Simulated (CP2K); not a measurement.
# Near-edge X-ray absorption of hydroxide trihydrate by TDDFT

Aim: the absorption lines of gas-phase hydroxide trihydrate (O K edge), atom by atom, and how they depend on functional, basis and the core-level correction.

Main program and level: CP2K 2026.2; linear-response TDDFT with core-valence separation, all-electron GAPW.

### Step 1. The starting structure

Bond lengths: O1–H5 0.980 Å, O2–H6 1.002 Å, O2–H7 0.979 Å, O3–H8 1.002 Å, O3–H9 0.979 Å, O4–H10 0.979 Å, O4–H11 1.002 Å. Angles: H6–O2–H7 95.9°, H8–O3–H9 95.9°, H10–O4–H11 95.9°.

### Step 2. Geometry

The start structure is a rough guess, built from the bonding pattern.

Contents of run.inp:

```
&GLOBAL
  PROJECT mol
  RUN_TYPE GEO_OPT
  PRINT_LEVEL LOW
  PREFERRED_DIAG_LIBRARY SCALAPACK
&END GLOBAL
&MOTION
  &GEO_OPT
    OPTIMIZER BFGS
    MAX_ITER 160
    MAX_FORCE 1.0E-3
    RMS_FORCE 6.0E-4
    MAX_DR 2.0E-2
    RMS_DR 1.0E-2
  &END GEO_OPT
&END MOTION
&FORCE_EVAL
  &DFT
    BASIS_SET_FILE_NAME BASIS_MOLOPT_UZH
    POTENTIAL_FILE_NAME POTENTIAL_UZH
    CHARGE -1
    &MGRID
      CUTOFF 320
      REL_CUTOFF 40
    &END MGRID
    &POISSON
      PERIODIC NONE
      PSOLVER WAVELET
    &END POISSON
    &SCF
      EPS_SCF 1.0E-6
      MAX_SCF 60
    &END SCF
    &XC
      &XC_FUNCTIONAL PBE
      &END XC_FUNCTIONAL
    &END XC
  &END DFT
  &SUBSYS
    &CELL
      ABC 11 11 11
      PERIODIC NONE
    &END CELL
    &TOPOLOGY
      &CENTER_COORDINATES
      &END CENTER_COORDINATES
    &END TOPOLOGY
    &COORD
      O    -0.372500   -1.367500   -0.316900
      O    -0.989000    0.636000    1.409800
      O     1.775100    0.103900    0.456500
      O    -0.283700    1.104000   -1.439000
      H    -0.624100   -2.290600   -0.530800
      H    -1.037200   -0.203000    0.864000
      H    -0.019200    0.615700    1.540000
      H     1.158100   -0.665900    0.280700
      H     1.499500    0.632900   -0.319400
      H    -0.779300    1.324300   -0.624300
      H    -0.327700    0.110000   -1.320600
    &END COORD
    &KIND O
      BASIS_SET TZV2P-MOLOPT-PBE-GTH-q6
      POTENTIAL GTH-PBE-q6
    &END KIND
    &KIND H
      BASIS_SET TZV2P-MOLOPT-PBE-GTH-q1
      POTENTIAL GTH-PBE-q1
    &END KIND
  &END SUBSYS
&END FORCE_EVAL
```

Run with:

```bash
OMP_NUM_THREADS=2 cp2k.psmp -i run.inp -o run.out
```

Numbers of over 12 decimals in the logs are rounded to 6 here.

The program printed:

```text
 [... set-up and first SCF ...]
    15 DIIS/Diag.  0.40E-06    0.7     0.00000025       -68.3610840920 -4.41E-12
  *** SCF run converged in    15 steps ***
  Electronic density on regular grids:        -32.0000000004       -0.0000000004
  Core density on regular grids:               30.9999999990       -0.0000000010
  Total charge density on r-space grids:       -1.0000000014
  Total charge density g-space grids:          -1.0000000014
  Overlap energy of the core charge distribution:               8.35458e-08
[...]
Total charge density on r-space grids:       -0.9999996651
  Total charge density g-space grids:          -0.9999996651
  Overlap energy of the core charge distribution:               8.39981e-08
  Self energy of the core charge distribution:               -176.010792
  Core Hamiltonian energy:                                     51.193413
  Hartree energy:                                              73.236480
  Exchange-correlation energy:                                -16.784219
  Total energy:                                               -68.365118
 ENERGY| Total FORCE_EVAL ( QS ) energy [hartree]            -68.365118
```

Run time: 2 min. Hardware: 2 threads of Arm Neoverse V2, shared host; peak memory 0.8 GiB.

The optimisation converged. Bond lengths (Å): O–H 0.968 to 1.018.

### Step 3. O K edge, PBEh(45%), aug-cc-pVDZ

These atoms are excited: O1 (bonded to H, takes 3 H bonds), O2 (bonded to 2 H, gives 2 H bonds, takes 1), O3 (bonded to 2 H, gives 2 H bonds, takes 1) and O4 (bonded to 2 H, gives 2 H bonds, takes 1).

Contents of run.inp:

```
&GLOBAL
  PROJECT mol
  RUN_TYPE ENERGY
  PRINT_LEVEL LOW
  PREFERRED_DIAG_LIBRARY SCALAPACK
&END GLOBAL
&FORCE_EVAL
  &DFT
    BASIS_SET_FILE_NAME EMSL_BASIS_SETS
    POTENTIAL_FILE_NAME POTENTIAL
    AUTO_BASIS RI_XAS MEDIUM
    CHARGE -1
    &MGRID
      CUTOFF 300
      REL_CUTOFF 50
      NGRIDS 5
    &END MGRID
    &QS
      METHOD GAPW
    &END QS
    &POISSON
      PERIODIC NONE
      PSOLVER WAVELET
    &END POISSON
    &SCF
      SCF_GUESS ATOMIC
      EPS_SCF 1.0E-07
      MAX_SCF 60
    &END SCF
    &XC
      &XC_FUNCTIONAL
        &HYB_GGA_XC_PBEH
          _BETA 0.45
        &END HYB_GGA_XC_PBEH
      &END XC_FUNCTIONAL
      &HF
        FRACTION 0.45
        &MEMORY
          MAX_MEMORY 4800
        &END MEMORY
      &END HF
    &END XC
    &XAS_TDP
      &DONOR_STATES
        DEFINE_EXCITED BY_INDEX
        ATOM_LIST 1 2 3 4
        STATE_TYPES 1s 1s 1s 1s
        N_SEARCH 4
        LOCALIZE
      &END DONOR_STATES
      TAMM_DANCOFF T
      N_EXCITED 24
      GRID O 150 200
      &KERNEL
        RI_REGION 3
        &XC_FUNCTIONAL
          &HYB_GGA_XC_PBEH
            _BETA 0.45
          &END HYB_GGA_XC_PBEH
        &END XC_FUNCTIONAL
        &EXACT_EXCHANGE
          FRACTION 0.45
        &END EXACT_EXCHANGE
      &END KERNEL
    &END XAS_TDP
    &LOCALIZE
    &END LOCALIZE
  &END DFT
  &SUBSYS
    &CELL
      ABC 12 12 12
      PERIODIC NONE
    &END CELL
    &TOPOLOGY
      &CENTER_COORDINATES
      &END CENTER_COORDINATES
    &END TOPOLOGY
    &COORD
      O    -0.365130   -1.327942   -0.320876
      O    -1.007536    0.590681    1.421114
      O     1.754153    0.040085    0.417882
      O    -0.273481    1.054347   -1.431180
      H    -0.612225   -2.238757   -0.537926
      H    -0.990924   -0.246155    0.848192
      H    -0.041423    0.702716    1.531392
      H     1.084706   -0.693926    0.202813
      H     1.488896    0.679132   -0.274067
      H    -0.688700    1.383763   -0.609144
      H    -0.348335    0.056056   -1.248200
    &END COORD
    &KIND O
      BASIS_SET aug-cc-pVDZ
      POTENTIAL ALL
    &END KIND
    &KIND H
      BASIS_SET aug-cc-pVDZ
      POTENTIAL ALL
    &END KIND
  &END SUBSYS
&END FORCE_EVAL
```

The program printed:

```text
[banner, memory and clock lines left out]
 [... set-up lines ...]
 [... banner ...]
 TOTAL NUMBERS AND MAXIMUM NUMBERS
  Total number of            - Atomic kinds:                                   2
                             - Atoms:                                         11
                             - Shell sets:                                    67
                             - Shells:                                        71
                             - Primitive Cartesian functions:                117
                             - Cartesian basis functions:                    163
                             - Spherical basis functions:                    155
  Maximum angular momentum of the orbital basis functions:                     2
 SCF PARAMETERS         Density guess:                                    ATOMIC
                        max_scf:                                              60
                        max_scf_history:                                       0
                        max_diis:                                              4
                        eps_scf:                                        1.00E-07
                        eps_scf_history:                                0.00E+00
                        eps_diis:                                       1.00E-01
                        eps_eigval:                                     1.00E-05
                        level_shift [a.u.]:                             0.000000
                        Mixing method:                           DIRECT_P_MIXING
                        No outer SCF
 Extrapolation method: initial_guess
 Number of electrons:                                                         40
 Number of occupied orbitals:                                                 20
 Number of molecular orbitals:                                                20
 Number of orbital functions:                                                155
 Number of independent orbital functions:                                    155
 SCF WAVEFUNCTION OPTIMIZATION
  Step     Update method      Time    Convergence         Total energy    Change
     1 P_Mix/Diag. 0.40E+00    6.4     0.40684702      -309.2361398900 -3.09E+02
     2 P_Mix/Diag. 0.40E+00    1.9     0.25490668      -307.3992694643  1.84E+00
     3 P_Mix/Diag. 0.40E+00    2.0     0.15963775      -306.3643969926  1.03E+00
     4 P_Mix/Diag. 0.40E+00    1.9     0.09967086      -305.7691652066  5.95E-01
     5 DIIS/Diag.  0.48E-02    1.9     0.06548127      -305.4217081062  3.47E-01
     6 DIIS/Diag.  0.11E-02    1.9     0.00169179      -304.9152035958  5.07E-01
     7 DIIS/Diag.  0.11E-02    1.8     0.00094723      -304.9152087083 -5.11E-06
     8 DIIS/Diag.  0.73E-03    1.8     0.00038000      -304.9152097452 -1.04E-06
     9 DIIS/Diag.  0.75E-04    1.9     0.00005129      -304.9152108771 -1.13E-06
    10 DIIS/Diag.  0.17E-04    1.8     0.00001033      -304.9152108952 -1.81E-08
    11 DIIS/Diag.  0.18E-04    1.9     0.00000512      -304.9152108954 -2.26E-10
    12 DIIS/Diag.  0.54E-05    1.8     0.00000205      -304.9152108956 -2.21E-10
    13 DIIS/Diag.  0.29E-05    1.8     0.00000094      -304.9152108956 -1.20E-11
    14 DIIS/Diag.  0.87E-06    1.8     0.00000027      -304.9152108956 -2.39E-12
    15 DIIS/Diag.  0.23E-06    1.8     0.00000009      -304.9152108956 -2.84E-13
  *** SCF run converged in    15 steps ***
  Electronic density on regular grids:        -32.5317114915        7.4682885085
  Core density on regular grids:               39.0000000000       -0.0000000000
  Hard and soft densities (Lebedev):         -138.6321031760     -131.1638136349
  Total Rho_soft + Rho1_hard - Rho1_soft      -40.0000010326
  Total charge density (r-space):              -1.0000010326
  Total Rho_soft + Rho0_soft (g-space):        -1.0000011275
  Overlap energy of the core charge distribution:               1.40886e-07
  Self energy of the core charge distribution:               -301.513799
  Core Hamiltonian energy:                                    -22.249099
  Hartree energy:                                              87.944094
  Exchange-correlation energy:                                -10.086120
  Hartree-Fock Exchange energy:                               -15.983238
  GAPW| Exc from hard and soft atomic rho1:                   -10.771308
  GAPW| local Eh = 1 center integrals:                        -32.255741
  Total energy:                                              -304.915211
  !===========================================================================!
  !                              XAS TDP                                      !
  !    Starting TDDFPT driven X-rays absorption spectroscopy calculations     !
  !===========================================================================!
  # Create and initialize the XAS_TDP environment
 LOCALIZE| The spread relative to a set of orbitals is computed
 LOCALIZE| Orbitals to be localized: Those with index between          1 and        4
 LOCALIZE| Spread defined by the Berry phase operator
 LOCALIZE| Optimal unitary transformation generated by Jacobi algorithm
  XAS_TDP| Reference calculation: Restricted Closed-Shell Kohn-Sham
  XAS_TDP| Tamm-Dancoff Approximation (TDA): On
  XAS_TDP| Transition Dipole Representation: VELOCITY
  XAS_TDP| EPS_PGF_XAS: 1.0E-05 (= EPS_PGF_ORB)
  XAS_TDP| EPS_FILTER: 1.0E-10
  XAS_TDP| Radial Grid(s) Info: Kind,  na,  nr
                                   O, 150, 200
  XAS_TDP| RI Region's Radius:  3.00 Ang
  XAS_TDP| XC Kernel Functional(s) used for the kernel:
 [... set-up lines ...]
  XAS_TDP| Exact Exchange Kernel: Yes
  EXACT_EXCHANGE| Scale: 0.450
  EXACT_EXCHANGE| Potential : Coulomb
  EXACT_EXCHANGE| EPS_SCREENING: 1.0E-08
  XAS_TDP| Overlap matrix occupation:  1.00
  # Localizing core orbitals for better identification
    Spread Functional     sum_in -w_i ln(|z_in|^2)    sum_in w_i(1-|z_in|^2)
                          sum_in w_i(1-|z_in|^2)/n
    Initial Spread (Berry) :                 0.2139133318        0.2137670245
                                             0.0534417561
    Localization by iterative Jacobi rotation
    Localization  for spin   1 converged in      2 iterations
    Spread Functional     sum_in -w_i ln(|z_in|^2)    sum_in w_i(1-|z_in|^2)
                          sum_in w_i(1-|z_in|^2)/n
    Total Spread (Berry) :                   0.2138934908        0.2137472107
                                             0.0534368027
  # Diagonalize localized MOs wrt the KS matrix in the subspace of each excited
    atom for better donor state identification.
  # Assign the relevant subset of the    4  lowest energy MOs to excited atoms
                    Associated    Associated        Distance to   MO spread (Ang^2)
  Spin  MO index    atom index     atom kind    MO center (Ang)   -w_i ln(|z_ij|^2)
     1         1             2             O          1.041E-04           1.497E-02
     1         2             4             O          1.033E-04           1.497E-02
     1         3             3             O          1.031E-04           1.498E-02
     1         4             1             O          7.003E-05           1.497E-02
  # Integrating the xc kernel on the atomic grids ...
      Excited atom, natoms in RI_REGION:
                 1                   11
                 2                    9
                 3                   10
                 4                   10
  # Computing the RI 3-center Coulomb integrals ...
  # Computing the RI 3-center Exchange integrals for batch    1(/   2) of 2 atoms of kind: O
  # Start of calculations for donor state of type 1s for atom   2 of kind O
    The following localized MO(s) have been associated with the donor state(s)
    based on the overlap with the components of a minimal STO basis:
                                             Spin   MO index     overlap(sum)
                                                1          1          0.99745
    The next best overlap for spin 1 is 0.00000 for MO with index    1
    Mulliken population analysis retricted to the associated MO(s) yields:
                                                  Spin  MO index     charge
                                                     1         1      0.998
    Calculations done:
    First singlet XAS excitation energy (eV):                529.306845
  # Start of calculations for donor state of type 1s for atom   3 of kind O
    The following localized MO(s) have been associated with the donor state(s)
    based on the overlap with the components of a minimal STO basis:
                                             Spin   MO index     overlap(sum)
                                                1          3          0.99741
    The next best overlap for spin 1 is 0.00000 for MO with index    1
    Mulliken population analysis retricted to the associated MO(s) yields:
                                                  Spin  MO index     charge
                                                     1         3      0.998
    Calculations done:
    First singlet XAS excitation energy (eV):                529.193158
  # Computing the RI 3-center Exchange integrals for batch    2(/   2) of 2 atoms of kind: O
  # Start of calculations for donor state of type 1s for atom   1 of kind O
    The following localized MO(s) have been associated with the donor state(s)
    based on the overlap with the components of a minimal STO basis:
                                             Spin   MO index     overlap(sum)
                                                1          4          0.99742
    The next best overlap for spin 1 is 0.00000 for MO with index    1
    Mulliken population analysis retricted to the associated MO(s) yields:
                                                  Spin  MO index     charge
                                                     1         4      0.998
    Calculations done:
    First singlet XAS excitation energy (eV):                527.293143
  # Start of calculations for donor state of type 1s for atom   4 of kind O
    The following localized MO(s) have been associated with the donor state(s)
    based on the overlap with the components of a minimal STO basis:
                                             Spin   MO index     overlap(sum)
                                                1          2          0.99742
    The next best overlap for spin 1 is 0.00000 for MO with index    1
    Mulliken population analysis retricted to the associated MO(s) yields:
                                                  Spin  MO index     charge
                                                     1         2      0.998
    Calculations done:
    First singlet XAS excitation energy (eV):                529.240665
  !===========================================================================!
  !     End of TDDFPT driven X-rays absorption spectroscopy calculations      !
  !===========================================================================!
 ENERGY| Total FORCE_EVAL ( QS ) energy [hartree]           -304.915211
```

Elapsed: 49 s, on 2 threads; peak memory 1.4 GiB; 84 s of CPU time.

155 basis functions. The leading line of an atom is its first one with 35 % of the strongest within 2.5 eV of its lowest line over the strength cut. The first lines with a strength over 0.0015, states within 0.01 eV together:

| atom | energy (eV) | states | strength, one atom |
| --- | --- | --- | --- |
| O1 (bonded to H, takes 3 H bonds) | 527.29 | 1 | 0.0090 |
|  | 528.67 | 1 | 0.0023 |
|  | 528.89 | 2 | 0.0099 |
|  | 530.22 | 1 | 0.0115 |
|  | 531.66 | 1 | 0.0104 |
|  | 531.67 | 1 | 0.0101 |
|  | 532.04 | 1 | 0.0058 |
| O2 (bonded to 2 H, gives 2 H bonds, takes 1) | 529.31 | 1 | 0.0023 |
|  | 530.11 | 1 | 0.0035 |
|  | 530.34 | 1 | 0.0046 |
|  | 530.49 | 1 | 0.0033 |
|  | 532.08 | 1 | 0.0183 |
|  | 532.87 | 1 | 0.0089 |
|  | 533.13 | 1 | 0.0200 |
| O3 (bonded to 2 H, gives 2 H bonds, takes 1) | 529.19 | 1 | 0.0019 |
|  | 529.95 | 1 | 0.0031 |
|  | 530.18 | 1 | 0.0045 |
|  | 530.33 | 1 | 0.0031 |
|  | 532.04 | 1 | 0.0182 |
|  | 532.72 | 1 | 0.0092 |
|  | 533.04 | 1 | 0.0181 |
| O4 (bonded to 2 H, gives 2 H bonds, takes 1) | 529.24 | 1 | 0.0024 |
|  | 530.03 | 1 | 0.0033 |
|  | 530.28 | 1 | 0.0045 |
|  | 530.41 | 1 | 0.0032 |
|  | 532.01 | 1 | 0.0187 |
|  | 532.84 | 1 | 0.0083 |
|  | 533.11 | 1 | 0.0178 |

On this uncorrected scale the thresholds (GW2X ionisation energy less its shift, from the run below) lie at O1 526.1, O2 527.7, O3 527.5 and O4 527.6 eV; lines above them are discretised continuum.

Broadened with Gaussians of full width 0.5 eV, alike atoms added (oscillator strength per eV; rows of zeros left out):

| E (eV) | sum | O1 | O2 | O3 |
| --- | --- | --- | --- | --- |
| 526.75 | 0.001 | 0.001 | 0.000 | 0.000 |
| 527.00 | 0.007 | 0.007 | 0.000 | 0.000 |
| 527.25 | 0.016 | 0.016 | 0.000 | 0.000 |
| 527.50 | 0.010 | 0.010 | 0.000 | 0.000 |
| 527.75 | 0.002 | 0.002 | 0.000 | 0.000 |
| 528.25 | 0.001 | 0.001 | 0.000 | 0.000 |
| 528.50 | 0.007 | 0.007 | 0.000 | 0.000 |
| 528.75 | 0.020 | 0.019 | 0.000 | 0.000 |
| 529.00 | 0.024 | 0.018 | 0.002 | 0.002 |
| 529.25 | 0.018 | 0.006 | 0.004 | 0.003 |
| 529.50 | 0.010 | 0.003 | 0.003 | 0.002 |
| 529.75 | 0.014 | 0.004 | 0.002 | 0.005 |
| 530.00 | 0.045 | 0.013 | 0.009 | 0.013 |
| 530.25 | 0.069 | 0.021 | 0.016 | 0.016 |
| 530.50 | 0.042 | 0.009 | 0.014 | 0.007 |
| 530.75 | 0.011 | 0.001 | 0.005 | 0.002 |
| 531.00 | 0.007 | 0.000 | 0.002 | 0.002 |
| 531.25 | 0.013 | 0.006 | 0.003 | 0.002 |
| 531.50 | 0.036 | 0.029 | 0.003 | 0.002 |
| 531.75 | 0.081 | 0.040 | 0.011 | 0.014 |
| 532.00 | 0.123 | 0.022 | 0.032 | 0.034 |
| 532.25 | 0.074 | 0.008 | 0.025 | 0.022 |
| 532.50 | 0.036 | 0.005 | 0.009 | 0.015 |
| 532.75 | 0.096 | 0.020 | 0.022 | 0.031 |
| 533.00 | 0.158 | 0.028 | 0.045 | 0.042 |
| 533.25 | 0.114 | 0.013 | 0.039 | 0.027 |
| 533.50 | 0.046 | 0.007 | 0.015 | 0.009 |
| 533.75 | 0.027 | 0.007 | 0.006 | 0.007 |
| 534.00 | 0.028 | 0.005 | 0.007 | 0.008 |
| 534.25 | 0.031 | 0.003 | 0.010 | 0.009 |
| 534.50 | 0.031 | 0.004 | 0.010 | 0.008 |
| 534.75 | 0.031 | 0.005 | 0.009 | 0.010 |
| 535.00 | 0.039 | 0.002 | 0.012 | 0.014 |
| 535.25 | 0.046 | 0.000 | 0.013 | 0.017 |
| 535.50 | 0.054 | 0.000 | 0.016 | 0.019 |

(Continued in part 2 of 2.)

[Banner, clock and machine lines of the logs are left out without a mark of their own.]

[Logs are printed without paths, hosts, clocks, repeated set-up lines and the standing remarks that a program may print on its own settings, such as how far it seeks lower states.]

[Hosts, paths, dates, database ids (printed as entryN), source tags and the programs' standing remarks are cut or masked in the printed files.]
